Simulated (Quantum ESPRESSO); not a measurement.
# AlN (6H polytype, cell built by hand): band edges, effective masses and transport, part 4 of 6

How do electrons and holes move in AlN (6H polytype, cell built by hand)? Find the band edges, their curvature and the transport coefficients against doping.

Quantum ESPRESSO 7.5; DFT PBEsol, scalar-relativistic, plane waves, GBRV ultrasoft pseudopotentials.

So far, gap on the ground-state mesh (eV): step 2 (a first look on a coarse mesh) 3.67; step 3 (relaxing the structure) 3.80. The relaxed cell has a = 3.102, c = 15.116 Å (conventional setting).

## 5. Band mesh and path

Transport needs the bands over the whole zone. They are solved at fixed density on 18×18×4 points, with empty bands.

File nscf.in:

```
 &control
  verbosity = 'high'
    calculation='nscf',
    prefix='x',
    outdir='./tmp',
    pseudo_dir='./pseudo',
 /
 &system
  nbnd = 42
    ibrav=0,
    nat=12,
    ntyp=2,
    ecutwfc=45.0,
    ecutrho=270.0,
    occupations='fixed',
 /
 &electrons
  diago_full_acc = .true.
  diago_thr_init = 1.0d-9
    conv_thr=1.0d-12,
    mixing_beta=0.7,
    electron_maxstep=100,
 /
ATOMIC_SPECIES
 Al     26.9815  Al.upf
 N      14.0070  N.upf
CELL_PARAMETERS angstrom
     3.101973271    0.000000000    0.000000000
    -1.550986636    2.686387654    0.000000000
     0.000000000    0.000000000   15.116154036
ATOMIC_POSITIONS crystal
 Al     0.000000000   0.000000000   0.000127039
 Al     0.333333333   0.666666667   0.165897455
 Al     0.666666667   0.333333333   0.333041450
 Al     0.000000000   0.000000000   0.500127039
 Al     0.666666667   0.333333333   0.665897455
 Al     0.333333333   0.666666667   0.833041450
 N      0.000000000   0.000000000   0.125305106
 N      0.333333333   0.666666667   0.291759896
 N      0.666666667   0.333333333   0.458869054
 N      0.000000000   0.000000000   0.625305106
 N      0.666666667   0.333333333   0.791759896
 N      0.333333333   0.666666667   0.958869054
K_POINTS automatic
 18 18 4 0 0 0
```

Command:

```console
$ OMP_NUM_THREADS=1 mpirun -n 4 pw.x -nk 4 -in nscf.in > nscf.out
```

The program printed:

```text
[banner, memory and clock lines left out]
Program PWSCF v.7.5

     Atomic positions and unit cell read from directory:
     ./tmp/x.save/

     Message from routine setup:
     using ibrav=0 with symmetry is DISCOURAGED, use correct ibrav instead

     G-vector sticks info

     bravais-lattice index     =            0
     lattice parameter (alat)  =       5.8619  a.u.
     unit-cell volume          =     850.0503 (a.u.)^3
     number of atoms/cell      =           12
     number of atomic types    =            2
     number of electrons       =        48.00
     number of Kohn-Sham states=           42
     kinetic-energy cutoff     =      45.0000  Ry
     charge density cutoff     =     270.0000  Ry
     Exchange-correlation= SLA  PW   PSX  PSC
                           (   1   4  10   8   0   0   0)

     celldm(1)=   5.861880  celldm(2)=   0.000000  celldm(3)=   0.000000
     celldm(4)=   0.000000  celldm(5)=   0.000000  celldm(6)=   0.000000

     crystal axes: (cart. coord. in units of alat)
               a(1) = (   1.000000   0.000000   0.000000 )
               a(2) = (  -0.500000   0.866025   0.000000 )
               a(3) = (   0.000000   0.000000   4.873077 )

     reciprocal axes: (cart. coord. in units 2 pi/alat)
               b(1) = (  1.000000  0.577350 -0.000000 )
               b(2) = (  0.000000  1.154701  0.000000 )
               b(3) = (  0.000000 -0.000000  0.205209 )

     PseudoPot. # 1 for Al read from file:
     ./pseudo/Al.upf
     Pseudo is Ultrasoft + core correction, Zval =  3.0
     Using radial grid of  893 points,  3 beta functions with:
                l(1) =   0
                l(2) =   1
                l(3) =   2
     Q(r) pseudized with  8 coefficients,  rinner =    0.900   0.900   0.900
                                                       0.900   0.900

     PseudoPot. # 2 for N  read from file:
     ./pseudo/N.upf
     Pseudo is Ultrasoft + core correction, Zval =  5.0
     Using radial grid of  729 points,  4 beta functions with:
                l(1) =   0
                l(2) =   0
                l(3) =   1
                l(4) =   1
     Q(r) pseudized with  8 coefficients,  rinner =    0.900   0.900   0.900

     atomic species   valence    mass     pseudopotential
     Al                3.00    26.98150     Al( 1.00)
     N                 5.00    14.00700     N ( 1.00)

     12 Sym. Ops. (no inversion) found ( 6 have fractional translation)

   Cartesian axes

     site n.     atom                  positions (alat units)
         1        Al     tau(   1) = (   0.0000000   0.0000000   0.0006191  )
         2        Al     tau(   2) = (  -0.0000000   0.5773503   0.8084310  )
         3        Al     tau(   3) = (   0.5000000   0.2886751   1.6229366  )
         4        Al     tau(   4) = (   0.0000000   0.0000000   2.4371575  )
         5        Al     tau(   5) = (   0.5000000   0.2886751   3.2449695  )
         6        Al     tau(   6) = (  -0.0000000   0.5773503   4.0594750  )
         7        N      tau(   7) = (   0.0000000   0.0000000   0.6106214  )
         8        N      tau(   8) = (  -0.0000000   0.5773503   1.4217684  )
         9        N      tau(   9) = (   0.5000000   0.2886751   2.2361041  )
        10        N      tau(  10) = (   0.0000000   0.0000000   3.0471598  )
        11        N      tau(  11) = (   0.5000000   0.2886751   3.8583068  )
        12        N      tau(  12) = (  -0.0000000   0.5773503   4.6726426  )

   Crystallographic axes

     site n.     atom                  positions (cryst. coord.)
         1        Al     tau(   1) = (  0.0000000  0.0000000  0.0001270  )
         2        Al     tau(   2) = (  0.3333333  0.6666667  0.1658975  )
         3        Al     tau(   3) = (  0.6666667  0.3333333  0.3330415  )
         4        Al     tau(   4) = (  0.0000000  0.0000000  0.5001270  )
         5        Al     tau(   5) = (  0.6666667  0.3333333  0.6658975  )
         6        Al     tau(   6) = (  0.3333333  0.6666667  0.8330415  )
         7        N      tau(   7) = (  0.0000000  0.0000000  0.1253051  )
         8        N      tau(   8) = (  0.3333333  0.6666667  0.2917599  )
         9        N      tau(   9) = (  0.6666667  0.3333333  0.4588691  )
        10        N      tau(  10) = (  0.0000000  0.0000000  0.6253051  )
        11        N      tau(  11) = (  0.6666667  0.3333333  0.7917599  )
        12        N      tau(  12) = (  0.3333333  0.6666667  0.9588691  )

     number of k points=   111
                       cart. coord. in units 2pi/alat
        k(    1) = (   0.0000000   0.0000000   0.0000000), wk =   0.0015432
        k(    2) = (   0.0000000   0.0000000   0.0513023), wk =   0.0030864
        k(    3) = (   0.0000000   0.0000000  -0.1026046), wk =   0.0015432
        k(    4) = (   0.0000000   0.0641500   0.0000000), wk =   0.0092593
        k(    5) = (   0.0000000   0.0641500   0.0513023), wk =   0.0185185
        k(    6) = (   0.0000000   0.0641500  -0.1026046), wk =   0.0092593
        [...]

                       cryst. coord.
        k(    1) = (   0.0000000   0.0000000   0.0000000), wk =   0.0015432
        k(    2) = (   0.0000000   0.0000000   0.2500000), wk =   0.0030864
        k(    3) = (   0.0000000   0.0000000  -0.5000000), wk =   0.0015432
        k(    4) = (   0.0000000   0.0555556   0.0000000), wk =   0.0092593
        k(    5) = (   0.0000000   0.0555556   0.2500000), wk =   0.0185185
        k(    6) = (   0.0000000   0.0555556  -0.5000000), wk =   0.0092593
        [...]

     Dense  grid:    63845 G-vectors     FFT dimensions: (  32,  32, 150)

     Smooth grid:    34693 G-vectors     FFT dimensions: (  25,  25, 128)

     Dynamical RAM for                 wfc:       2.78 MB

     Dynamical RAM for     wfc (w. buffer):       2.78 MB

     Dynamical RAM for           str. fact:       1.95 MB

     Dynamical RAM for           local pot:       0.00 MB

     Dynamical RAM for          nlocal pot:       6.74 MB

     Dynamical RAM for                qrad:       1.26 MB

     Dynamical RAM for          rho,v,vnew:       6.44 MB

     Dynamical RAM for           G-vectors:       3.92 MB

     Dynamical RAM for          h,s,v(r/c):       0.32 MB

     Dynamical RAM for          <psi|beta>:       0.07 MB

     Dynamical RAM for                 psi:       5.55 MB

     Dynamical RAM for                hpsi:       5.55 MB

     Dynamical RAM for                spsi:       5.55 MB

     Dynamical RAM for      wfcinit/wfcrot:       5.59 MB

     Dynamical RAM for           addusdens:      16.80 MB

     The potential is recalculated from file :
     ./tmp/x.save/charge-density

     Starting wfcs are   48 randomized atomic wfcs

     Band Structure Calculation
     Davidson diagonalization with overlap

     Computing kpt #:     1  of    28 on this pool

     Computing kpt #:     2  of    28 on this pool

     Computing kpt #:     3  of    28 on this pool

     Computing kpt #:     4  of    28 on this pool

     Computing kpt #:     5  of    28 on this pool

     Computing kpt #:     6  of    28 on this pool

     Computing kpt #:     7  of    28 on this pool

     Computing kpt #:     8  of    28 on this pool

     Computing kpt #:     9  of    28 on this pool

     Computing kpt #:    10  of    28 on this pool

     Computing kpt #:    11  of    28 on this pool

     Computing kpt #:    12  of    28 on this pool

     Computing kpt #:    13  of    28 on this pool

     Computing kpt #:    14  of    28 on this pool

     Computing kpt #:    15  of    28 on this pool

     Computing kpt #:    16  of    28 on this pool

[...]
Computing kpt #:    21  of    28 on this pool

     Computing kpt #:    22  of    28 on this pool

     Computing kpt #:    23  of    28 on this pool

     Computing kpt #:    24  of    28 on this pool

     Computing kpt #:    25  of    28 on this pool

     Computing kpt #:    26  of    28 on this pool

     Computing kpt #:    27  of    28 on this pool

     Computing kpt #:    28  of    28 on this pool

     ethr =  1.00E-09,  avg # of iterations = 43.3

     End of band structure calculation

          k = 0.0000 0.0000 0.0000 (  4345 PWs)   bands (ev):

    -8.1945  -7.8206  -7.7537  -6.7880  -6.7530  -6.0760   0.8572   2.1683
     2.2392   4.9210   4.9870   6.2260   6.2260   6.3156   6.3156   6.4023
     6.4023   6.6254   6.6254   6.6504   6.6504   6.7857   6.7857   6.8436
    10.8879  12.2511  12.3875  13.4931  13.7497  13.7880  16.6702  16.7468
    17.1686  17.7553  17.7553  17.9338  18.1067  18.1067  18.2740  18.3195
    18.3195  18.7899

          k = 0.0000 0.0000 0.0513 (  4363 PWs)   bands (ev):

    -8.1684  -7.9643  -7.5687  -7.0498  -6.5051  -6.1301   0.9530   1.6567
     2.8356   4.2364   5.6390   6.2340   6.2340   6.2911   6.2911   6.4368
     6.4368   6.5691   6.5691   6.6777   6.6990   6.6990   6.7754   6.7754
    11.0260  11.8357  12.7671  13.3905  13.7666  13.7876  16.6925  16.7437
    17.2199  17.6817  17.7827  17.7827  17.9952  17.9952  18.4616  18.4616
    18.5514  18.7673

          k = 0.0000 0.0000-0.1026 (  4368 PWs)   bands (ev):

    -8.0908  -8.0908  -7.3209  -7.3209  -6.2819  -6.2819   1.2290   1.2290
     3.5215   3.5215   6.2401   6.2401   6.2570   6.2570   6.2570   6.2570
     6.5002   6.5002   6.5002   6.5002   6.7455   6.7455   6.7455   6.7455
    11.3793  11.3793  13.1324  13.1324  13.7830  13.7830  16.7276  16.7276
    17.3926  17.3926  17.8646  17.8646  17.8646  17.8646  18.6562  18.6562
    18.6562  18.6562

          k = 0.0000 0.0642 0.0000 (  4343 PWs)   bands (ev):

    -8.1539  -7.7822  -7.7152  -6.7567  -6.7215  -6.0519   0.9054   2.1936
     2.2649   4.8721   4.9387   6.0334   6.1530   6.1651   6.2384   6.2706
     6.3525   6.5096   6.5262   6.6061   6.6107   6.6325   6.7823   6.8285
    11.0970  12.3683  12.4994  13.6187  13.8790  13.9577  16.3104  16.3540
    17.0174  17.7685  17.8614  17.9482  18.0421  18.2075  18.3426  18.3705
    18.4241  18.6935

     [... levels at further points cut ...]
          k = 0.3333 0.5774-0.1026 (  4320 PWs)   bands (ev):

    -5.6629  -5.6629  -5.5882  -5.5882  -5.5613  -5.5613   2.1362   2.1362
     2.1937   2.1937   2.3507   2.3507   3.0876   3.0876   3.4293   3.4293
     3.7002   3.7002   5.1175   5.1175   5.4383   5.4383   5.7090   5.7090
    12.4852  12.4852  12.9150  12.9150  14.1611  14.1611  15.3801  15.3801
    16.7500  16.7500  16.9305  16.9305  18.4087  18.4087  18.8553  18.8553
    18.8936  18.8936

     highest occupied, lowest unoccupied level (ev):     6.8436   10.5214

     XML data file, pseudopotentials, collected wavefunctions
```

Wall time 68 s (4 MPI ranks of Arm Neoverse V1, shared host); peak memory 0.08 GiB; 4.5 min of CPU time.

This step gave:

* gap on the band mesh: 3.678 eV

[end of part 4 of 6]

[Launcher and loader lines and one remark on files are left out of these logs.]

[Logs are printed without paths, hosts, clocks, repeated set-up lines and the standing remarks that a program may print on its own settings, such as how far it seeks lower states.]

[Hosts, paths, dates, database ids (printed as entryN), source tags and the programs' standing remarks are cut or masked in the printed files.]
